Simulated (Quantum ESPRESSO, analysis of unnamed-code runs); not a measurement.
## BN (F-43m):V_B-H1 (−2), modes by finite differences (Quantum ESPRESSO)

Aim: the highest vibrational modes at V_B-H1 in BN (F-43m), charge −2, from forces under small displacements. Model: a cell of 64 host atoms with 1 B taken out and 1 H put in.

Calculated with Quantum ESPRESSO 7.5; Quantum ESPRESSO plane-wave DFT, PBE, JTH 2.0 PBE potentials; relaxation and finite-displacement force constants of a defect supercell.

### 1. The starting structure

The cell holds 64 atoms: 31 B, 32 N and 1 H. Its edges and angles: a = 7.204 Å, b = 7.204 Å, c = 7.204 Å, α = 90.0°, β = 90.0°, γ = 90.0°. It derives from BN. Nearest the centre at fractional (0.500, 0.500, 0.500): H64 at 0.56 Å, N53 at 1.54 Å, N31 at 1.57 Å, N46 at 1.57 Å, N8 at 1.58 Å, B59 at 2.52 Å, B50 at 2.54 Å, B42 at 2.54 Å. The cell carries charge −2.

The host's cell was relaxed beforehand at this level; the supercell's shortest repeat is 7.2 Å, and it is sampled at the zone centre.

### 2. Relaxation

Harmonic modes want a structure without forces; the start is slightly displaced and has no symmetry.

File pw.in:

```
&CONTROL
  calculation = 'relax'
  prefix = 'pwscf'
  outdir = './tmp'
  pseudo_dir = './pseudo'
  tprnfor = .true.
  disk_io = 'low'
  nstep = 90
  forc_conv_thr = 0.00047
  etot_conv_thr = 0.0001
/
&SYSTEM
  ibrav = 0
  nat = 64
  ntyp = 3
  ecutwfc = 40
  ecutrho = 240
  nbnd = 136
  occupations = 'smearing'
  smearing = 'fd'
  degauss = 0.00073499
  tot_charge = -2
  nosym = .true.
/
&ELECTRONS
  conv_thr = 6d-08
  electron_maxstep = 100
  mixing_beta = 0.5
/
&IONS
  ion_dynamics = 'bfgs'
/
ATOMIC_SPECIES
B     10.8100 B.GGA_PBE-JTH.UPF
N     14.0070 N.GGA_PBE-JTH.UPF
H      1.0080 H.GGA_PBE-JTH.UPF
CELL_PARAMETERS angstrom
   7.2042900711    0.0000000000    0.0000000000
   0.0000000000    0.0000000000   -7.2042900711
   0.0000000000    7.2042900711    0.0000000000
ATOMIC_POSITIONS crystal
B      0.0000025613    0.0005707804    0.0006220159
B     -0.0018542948    0.2520647001    0.2490533333
B      0.2501252246    0.0010248196    0.2527904524
B      0.2487081137    0.2492569282    0.0010198966
N      0.1252194822    0.1250609050    0.3730626792
N      0.1264476857    0.3759527985    0.1222012207
N      0.3710414780    0.1288346631    0.1223150628
N      0.3745105185    0.3744352024    0.3723610589
B      0.0003263703    0.0052401271    0.4996107924
B     -0.0011216086    0.2497640802    0.7498990165
B      0.2468141154    0.0020373675    0.7490052734
B      0.2483159259    0.2516813621    0.5022088893
N      0.1249322868    0.1262151102    0.8768413817
N      0.1247674262    0.3748672004    0.6252299966
N      0.3724493202    0.1221708036    0.6251585310
N      0.3717787013    0.3747514939    0.8767893144
B     -0.0013356008    0.4984129046    0.0041650528
B     -0.0024970307    0.7487992788    0.2501551497
B      0.2496069381    0.5001384952    0.2514218825
B      0.2513892713    0.7514067915    0.0029951374
N      0.1254229534    0.6247350154    0.3740353507
N      0.1225281509    0.8754084982    0.1237938404
N      0.3768713097    0.6277557076    0.1273844584
N      0.3733454809    0.8791484028    0.3763469129
B     -0.0009643626    0.4973827783    0.4997974396
B      0.0014354029    0.7507674092    0.7493187113
B      0.2494790700    0.5008911876    0.7531721295
B      0.2493677093    0.7502514553    0.5007341231
N      0.1245892359    0.6250239888    0.8726804089
N      0.1240764228    0.8736402092    0.6274279862
N      0.3749497308    0.6257076399    0.6263916313
N      0.3771906246    0.8737853438    0.8749887576
B      0.4973122406    0.0035149975    0.0007218200
B      0.4957622564    0.2518737327    0.2493660509
B      0.7503415731    0.0017317248    0.2546737915
B      0.7487008916    0.2489735006    0.0004276701
N      0.6246327062    0.1235374070    0.3745712340
N      0.6260824959    0.3751648628    0.1228477911
N      0.8750734705    0.1244589909    0.1228044652
N      0.8732136551    0.3745986851    0.3770239330
B      0.5001859444    0.0002469567    0.4987694242
B      0.4958405070    0.2492445339    0.7476443047
B      0.7455681260    0.0036355348    0.7517627174
B      0.7515755997    0.2483780683    0.4982395968
N      0.6252726526    0.1223991565    0.8718001671
N      0.6280017680    0.3755703191    0.6248629881
N      0.8746671422    0.1227126405    0.6229696424
N      0.8738696487    0.3766517167    0.8748934168
B      0.4986964577    0.4973826651   -0.0026603423
B      0.4996791754    0.7499722570    0.2520111384
B      0.7485541875    0.5011664530    0.2493198110
B      0.7500165716    0.7506244648   -0.0007813404
N      0.6221296797    0.6215560988    0.3733200720
N      0.6236024302    0.8742976553    0.1228052790
N      0.8779300712    0.6254341618    0.1219725866
N      0.8736840080    0.8734698144    0.3713333942
B      0.4999511876    0.7515663822    0.7501487485
B      0.7509469028    0.5002975377    0.7488771329
B      0.7476924983    0.7472192988    0.4974679613
N      0.6239441610    0.6250703548    0.8756073056
N      0.6240814948    0.8736881096    0.6239423782
N      0.8743714837    0.6249537327    0.6246846803
N      0.8774495994    0.8742033908    0.8764168870
H      0.4562865921    0.4554829906    0.4545826130
K_POINTS gamma
```

Run with:

```
$ OMP_NUM_THREADS=1 mpirun -n 4 pw.x -in pw.in > pw.out
```

The program printed:

```text
[shortened: banners, details of potentials and solvers, and blank lines are left out]
     file B.GGA_PBE-JTH.UPF: wavefunction(s)  2S 0S 2P 0P renormalized
     file N.GGA_PBE-JTH.UPF: wavefunction(s)  0S 0P renormalized
     file H.GGA_PBE-JTH.UPF: wavefunction(s)  1S 0S 0P renormalized
     gamma-point specific algorithms are used
     bravais-lattice index     =            0
     lattice parameter (alat)  =      13.6141  a.u.
     unit-cell volume          =    2523.3075 (a.u.)^3
     number of atoms/cell      =           64
     number of atomic types    =            3
     number of electrons       =       256.00
     number of Kohn-Sham states=          136
     kinetic-energy cutoff     =      40.0000  Ry
     charge density cutoff     =     240.0000  Ry
     scf convergence threshold =      6.0E-08
     mixing beta               =       0.5000
     number of iterations used =            8  plain     mixing
     energy convergence thresh.=      1.0E-04
     force convergence thresh. =      4.7E-04
     Exchange-correlation= SLA PW PBX PBC
                           (   1   4   3   4   0   0   0)
     nstep                     =           90
     crystal axes: (cart. coord. in units of alat)
               a(1) = (   1.000000   0.000000   0.000000 )
               a(2) = (   0.000000   0.000000  -1.000000 )
               a(3) = (   0.000000   1.000000   0.000000 )
     PseudoPot. # 1 for B  read from file:
     B.GGA_PBE-JTH.UPF
     Pseudo is Projector augmented-wave + core cor, Zval =  3.0
     Shape of augmentation charge: SINC**2
     PseudoPot. # 2 for N  read from file:
     N.GGA_PBE-JTH.UPF
     Pseudo is Projector augmented-wave + core cor, Zval =  5.0
     Shape of augmentation charge: SINC**2
     PseudoPot. # 3 for H  read from file:
     H.GGA_PBE-JTH.UPF
     Pseudo is Projector augmented-wave + core cor, Zval =  1.0
     Shape of augmentation charge: SINC**2
     atomic species   valence    mass     pseudopotential
     B                 3.00    10.81000     B ( 1.00)
     N                 5.00    14.00700     N ( 1.00)
     H                 1.00     1.00800     H ( 1.00)
     No symmetry found
     site n.     atom                  positions (alat units)
         1        B      tau(   1) = (   0.0000026   0.0006220  -0.0005708  )
         2        B      tau(   2) = (  -0.0018543   0.2490533  -0.2520647  )
         3        B      tau(   3) = (   0.2501252   0.2527905  -0.0010248  )
         4        B      tau(   4) = (   0.2487081   0.0010199  -0.2492569  )
[...]
number of k points=     1  Fermi-Dirac smearing, width (Ry)=  0.0007
                       cart. coord. in units 2pi/alat
        k(    1) = (   0.0000000   0.0000000   0.0000000), wk =   2.0000000
     Dense  grid:    79310 G-vectors     FFT dimensions: (  72,  72,  72)
     Smooth grid:    43204 G-vectors     FFT dimensions: (  60,  60,  60)
     Check: negative core charge=   -0.000033
     starting charge     253.9910, renormalised to     256.0000
     Checking if some PAW data can be deallocated...
     Self-consistent Calculation
     iteration #  1     ecut=    40.00 Ry     beta= 0.50
     total energy              =   -1261.11238880 Ry
     estimated scf accuracy    <       6.84266766 Ry
     iteration #  2     ecut=    40.00 Ry     beta= 0.50
     total energy              =   -1262.33387157 Ry
     estimated scf accuracy    <       0.75208055 Ry
     iteration #  3     ecut=    40.00 Ry     beta= 0.50
     total energy              =   -1262.38425015 Ry
     estimated scf accuracy    <       0.15266213 Ry
[...]
[... 49 further cycles ...]
[...]
estimated scf accuracy    <       0.00000007 Ry
     iteration #  4     ecut=    40.00 Ry     beta= 0.50
     total energy              =   -1262.55807654 Ry
     estimated scf accuracy    <          9.0E-09 Ry
     iteration #  5     ecut=    40.00 Ry     beta= 0.50
     total energy              =   -1262.55807654 Ry
     estimated scf accuracy    <          1.4E-09 Ry
     iteration #  6     ecut=    40.00 Ry     beta= 0.50
     End of self-consistent calculation
          k = 0.0000 0.0000 0.0000 (  5414 PWs)   bands (ev):
    -9.2939  -7.4334  -7.3761  -7.3758  -7.2674  -7.2672  -7.0626  -5.8070
    -5.6793  -5.6789  -5.6311  -5.6310  -5.5839  -5.5807  -5.5590  -5.5588
    -5.4852  -5.4850  -5.2952  -5.0655  -4.7538  -4.7536  -4.3455  -3.6838
    -3.6834  -3.6033  -3.3131  -3.2977  -3.2972  -3.1521  -2.7192  -2.7182
[...]
the Fermi energy is    14.8131 ev
!    total energy              =   -1262.55807654 Ry
     total all-electron energy =     -1262.558077 Ry
     estimated scf accuracy    <          1.0E-10 Ry
     smearing contrib. (-TS)   =       0.00000000 Ry
     internal energy E=F+TS    =   -1262.55807654 Ry
     The total energy is F=E-TS. E is the sum of the following terms:
     one-electron contribution =     152.82448746 Ry
     hartree contribution      =     119.00991436 Ry
     xc contribution           =    -263.37688851 Ry
     ewald contribution        =    -833.06777895 Ry
     one-center paw contrib.   =    -437.94781091 Ry
     convergence has been achieved in   6 iterations
     Forces acting on atoms (cartesian axes, Ry/au):
     atom    1 type  1   force =     0.00007866    0.00017492   -0.00000217
     atom    2 type  1   force =    -0.00021665    0.00006537   -0.00005821
     atom    3 type  1   force =     0.00009681    0.00007923    0.00021722
     atom    4 type  1   force =     0.00015721   -0.00024713   -0.00002430
[...]
Total force =     0.001959     Total SCF correction =     0.000016
     Energy error            =      1.2E-05 Ry
     Gradient error          =      6.9E-04 Ry/Bohr
     number of scf cycles    =   9
     number of bfgs steps    =   8
     energy             old  =   -1262.5580649348 Ry
     energy             new  =   -1262.5580765432 Ry
     CASE: energy            _new < energy            _old
     new trust radius        =       0.0019457992 bohr
     new conv_thr            =       0.0000000006 Ry
ATOMIC_POSITIONS (crystal)
B               -0.0005563181        0.0003081598       -0.0000326549
B               -0.0013596219        0.2512125604        0.2509031213
B                0.2503716629       -0.0005373173        0.2508884484
B                0.2503595730        0.2512061766       -0.0008647581
[...]
Check: negative core charge=   -0.000034
     Self-consistent Calculation
     iteration #  1     ecut=    40.00 Ry     beta= 0.50
     total energy              =   -1262.55808072 Ry
     estimated scf accuracy    <       0.00000132 Ry
     iteration #  2     ecut=    40.00 Ry     beta= 0.50
     total energy              =   -1262.55808091 Ry
     estimated scf accuracy    <       0.00000017 Ry
     iteration #  3     ecut=    40.00 Ry     beta= 0.50
     total energy              =   -1262.55808095 Ry
     estimated scf accuracy    <       0.00000003 Ry
     iteration #  4     ecut=    40.00 Ry     beta= 0.50
     total energy              =   -1262.55808096 Ry
     estimated scf accuracy    <          3.3E-09 Ry
     iteration #  5     ecut=    40.00 Ry     beta= 0.50
     End of self-consistent calculation
          k = 0.0000 0.0000 0.0000 (  5414 PWs)   bands (ev):
    -9.2938  -7.4331  -7.3755  -7.3755  -7.2674  -7.2673  -7.0632  -5.8068
    -5.6790  -5.6786  -5.6307  -5.6307  -5.5839  -5.5802  -5.5592  -5.5591
    -5.4854  -5.4851  -5.2953  -5.0658  -4.7540  -4.7538  -4.3458  -3.6837
    -3.6833  -3.6032  -3.3127  -3.2975  -3.2972  -3.1523  -2.7193  -2.7186
[...]
the Fermi energy is    14.8131 ev
!    total energy              =   -1262.55808096 Ry
     total all-electron energy =     -1262.558081 Ry
     estimated scf accuracy    <          4.8E-10 Ry
     smearing contrib. (-TS)   =       0.00000000 Ry
     internal energy E=F+TS    =   -1262.55808096 Ry
     The total energy is F=E-TS. E is the sum of the following terms:
     one-electron contribution =     152.83535346 Ry
     hartree contribution      =     119.00472377 Ry
     xc contribution           =    -263.37681770 Ry
     ewald contribution        =    -833.07353503 Ry
     one-center paw contrib.   =    -437.94780545 Ry
     convergence has been achieved in   5 iterations
     Forces acting on atoms (cartesian axes, Ry/au):
     atom    1 type  1   force =     0.00006969    0.00011280    0.00000754
     atom    2 type  1   force =    -0.00023147    0.00005661   -0.00009189
     atom    3 type  1   force =     0.00006965    0.00011667    0.00021020
     atom    4 type  1   force =     0.00015861   -0.00016295   -0.00014303
[...]
Total force =     0.001298     Total SCF correction =     0.000028
     Energy error            =      4.4E-06 Ry
     Gradient error          =      4.2E-04 Ry/Bohr
     bfgs converged in  10 scf cycles and   9 bfgs steps
     (criteria: energy <  1.0E-04 Ry, force <  4.7E-04 Ry/Bohr)
     End of BFGS Geometry Optimization
     Final energy             =   -1262.5580809559 Ry
Begin final coordinates
ATOMIC_POSITIONS (crystal)
B               -0.0005563181        0.0003081598       -0.0000326549
B               -0.0013596219        0.2512125604        0.2509031213
B                0.2503716629       -0.0005373173        0.2508884484
B                0.2503595730        0.2512061766       -0.0008647581
[...]
End final coordinates
   JOB DONE.
```

Elapsed: 1.8 min, on 4 MPI ranks of Arm Neoverse V1, shared host; peak memory 0.42 GiB; 7 min of CPU time.

Step by step:

| step | energy less that of the first step (eV) |
| --- | --- |
| 0 | 0.0000 |
| 1 | -1.7304 |
| 2 | -1.9791 |
| 3 | -2.0236 |
| 4 | -2.0389 |
| 5 | -2.0430 |
| 6 | -2.0443 |
| 7 | -2.0447 |
| 8 | -2.0449 |
| 9 | -2.0449 |

The atoms that moved most (Å):

| atom | dx | dy | dz | length |
| --- | --- | --- | --- | --- |
| N53 | 0.083 | -0.067 | -0.094 | 0.142 |
| N31 | -0.083 | 0.057 | -0.064 | 0.119 |
| N46 | 0.041 | 0.068 | 0.081 | 0.113 |
| N8 | -0.048 | -0.029 | 0.042 | 0.070 |
| B44 | -0.036 | 0.047 | -0.035 | 0.068 |
| B42 | 0.060 | -0.004 | -0.029 | 0.067 |
| B57 | -0.037 | -0.032 | 0.040 | 0.063 |
| B58 | -0.041 | -0.023 | 0.033 | 0.057 |

From the first step to the last the energy fell by 2.045 eV, and the largest move was 0.14 Å (N53).

### 3. Displaced atoms

Forces at +u and −u give one row of force constants by a central difference; the threshold is tighter, since small differences of forces are read.

5 atoms, the light atom and those nearest to it (N8, N31, N46, N53 and H64) are moved by ±0.015 Å along x, y and z, one at a time: 30 runs. The first:

File pw.in:

```
&CONTROL
  calculation = 'scf'
  prefix = 'pwscf'
  outdir = './tmp'
  pseudo_dir = './pseudo'
  tprnfor = .true.
  disk_io = 'low'
/
&SYSTEM
  ibrav = 0
  nat = 64
  ntyp = 3
  ecutwfc = 40
  ecutrho = 240
  nbnd = 136
  occupations = 'smearing'
  smearing = 'fd'
  degauss = 0.00073499
  tot_charge = -2
  nosym = .true.
/
&ELECTRONS
  conv_thr = 1d-09
  electron_maxstep = 100
  mixing_beta = 0.5
  startingpot = 'file'
  startingwfc = 'file'
/
ATOMIC_SPECIES
B     10.8100 B.GGA_PBE-JTH.UPF
N     14.0070 N.GGA_PBE-JTH.UPF
H      1.0080 H.GGA_PBE-JTH.UPF
CELL_PARAMETERS angstrom
   7.2042900711    0.0000000000    0.0000000000
   0.0000000000    0.0000000000   -7.2042900711
   0.0000000000    7.2042900711    0.0000000000
ATOMIC_POSITIONS crystal
B     -0.0005563181    0.0003081598   -0.0000326549
B     -0.0013596219    0.2512125604    0.2509031213
[... 5 atom lines left out ...]
N      0.3699991187    0.3686451170    0.3682845765
[... 22 atom lines left out ...]
N      0.3634298217    0.6345948737    0.6342783185
[... 14 atom lines left out ...]
N      0.6337344459    0.3642886091    0.6342402009
[... 6 atom lines left out ...]
N      0.6337178113    0.6345609393    0.3639639320
[... 4 atom lines left out ...]
B      0.7452234562    0.4957086937    0.7457394790
[... 5 atom lines left out ...]
H      0.4526663635    0.4528819722    0.4524263967
K_POINTS gamma
```

The program printed:

```text
[shortened: banners, details of potentials and solvers, and blank lines are left out]
[banner, memory and clock lines left out]
     file B.GGA_PBE-JTH.UPF: wavefunction(s)  2S 0S 2P 0P renormalized
     file N.GGA_PBE-JTH.UPF: wavefunction(s)  0S 0P renormalized
     file H.GGA_PBE-JTH.UPF: wavefunction(s)  1S 0S 0P renormalized
     gamma-point specific algorithms are used
     bravais-lattice index     =            0
     lattice parameter (alat)  =      13.6141  a.u.
     unit-cell volume          =    2523.3075 (a.u.)^3
     number of atoms/cell      =           64
     number of atomic types    =            3
     number of electrons       =       256.00
     number of Kohn-Sham states=          136
     kinetic-energy cutoff     =      40.0000  Ry
     charge density cutoff     =     240.0000  Ry
     scf convergence threshold =      1.0E-09
     mixing beta               =       0.5000
     number of iterations used =            8  plain     mixing
[...]
./tmp/pwscf.save/charge-density
     Checking if some PAW data can be deallocated...
     Self-consistent Calculation
     iteration #  1     ecut=    40.00 Ry     beta= 0.50
     total energy              =   -1262.55438477 Ry
     estimated scf accuracy    <       0.01545011 Ry
     iteration #  2     ecut=    40.00 Ry     beta= 0.50
[...]
total energy              =   -1262.55770553 Ry
     estimated scf accuracy    <          1.7E-09 Ry
     iteration #  9     ecut=    40.00 Ry     beta= 0.50
[...]
k = 0.0000 0.0000 0.0000 (  5414 PWs)   bands (ev):
    -9.2938  -7.4311  -7.3761  -7.3757  -7.2680  -7.2666  -7.0650  -5.8056
[...]
the Fermi energy is    14.8127 ev
!    total energy              =   -1262.55770553 Ry
[...]
estimated scf accuracy    <          3.3E-10 Ry
[...]
convergence has been achieved in   9 iterations
     Forces acting on atoms (cartesian axes, Ry/au):
     atom    1 type  1   force =    -0.00000792    0.00012269   -0.00000236
[...]
Total force =     0.029730     Total SCF correction =     0.000029
```

Run time: 13 s. Hardware: 4 MPI ranks; peak memory 0.37 GiB.

Force on H64 when it is itself moved (eV/Å):

| move | Fx | Fy | Fz |
| --- | --- | --- | --- |
| −x | 0.1841 | 0.1313 | -0.1286 |
| +x | -0.1995 | -0.1069 | 0.1096 |
| −y | 0.1134 | 0.2006 | -0.1285 |
| +y | -0.1248 | -0.1805 | 0.1096 |
| −z | -0.1248 | -0.1069 | 0.1834 |
| +z | 0.1134 | 0.1312 | -0.1982 |

The 30 runs took 6.3 min together.

### 4. The modes

The force constants among the moved atoms are symmetrised, corrected on the diagonal by the sum over all atoms, weighted by the masses and diagonalised.

Frequencies (cm⁻¹): 649, 650, 694, 749, 799, 801, 922, 922, 922, 950, 954, 954, 1199, 1203, 2868.

The highest, neighbours within 1.3 cm⁻¹ together:

| mode (cm⁻¹) | modes | mostly on | share |
| --- | --- | --- | --- |
| 2868 | 1 | H64 | 0.93 |
| 1203 | 1 | H64 | 0.82 |
| 1199 | 1 | H64 | 0.81 |
| 954 | 2 | 3 N atoms | 1.00 |
| 950 | 1 | 3 N atoms | 0.99 |
| 922 | 3 | 3 N atoms | 0.99 |
| 801 | 1 | N8 | 0.83 |
| 799 | 1 | N8 | 0.83 |

With one mass changed (modes that lie mostly on that atom and can be followed):

| atom | new mass (u) | mode (cm⁻¹) | with the new mass (cm⁻¹) | old over new |
| --- | --- | --- | --- | --- |
| H64 | 2.014 | 2868 | 2098 | 1.367 |
| H64 | 2.014 | 1203 | 982 | 1.225 |
| H64 | 2.014 | 1199 | 982 | 1.222 |

### 5. Results

| Item | Value |
| --- | --- |
| atoms displaced | 5 |
| highest modes | 2868, 1203, 1199, 954 (2 modes) cm⁻¹ |
| highest mode lies on | H64, share 0.93 |

**Reading.** The highest mode lies at 2868 cm⁻¹, with a share of 0.93 on H64. In the relaxed cell the nearest neighbours of H64 are N8 at 1.05 Å, N53 at 1.95 Å and N46 at 1.96 Å. A mass of 2.01 u on H64 moves the 2868 cm⁻¹ mode to 2098 cm⁻¹, a ratio of 1.367 against 1.414 for the atom alone on a fixed wall. The host's spectrum isn't part of this session; modes inside it are discrete here only because the other atoms are held. The runs told in this session's steps took 8.1 min of wall time together, on 4 MPI ranks. Limits: harmonic modes at zero temperature, one cell at the zone centre, and PBE's own bond lengths, which move frequencies by a few per cent; hydrogen in a bridge or a short hydrogen bond is strongly anharmonic, and modes on the outer displaced atoms depend on the cut.

[Logs are printed without paths, hosts, clocks, repeated set-up lines and the standing remarks that a program may print on its own settings, such as how far it seeks lower states.]

[Hosts, paths, dates, database ids (printed as entryN), source tags and the programs' standing remarks are cut or masked in the printed files.]
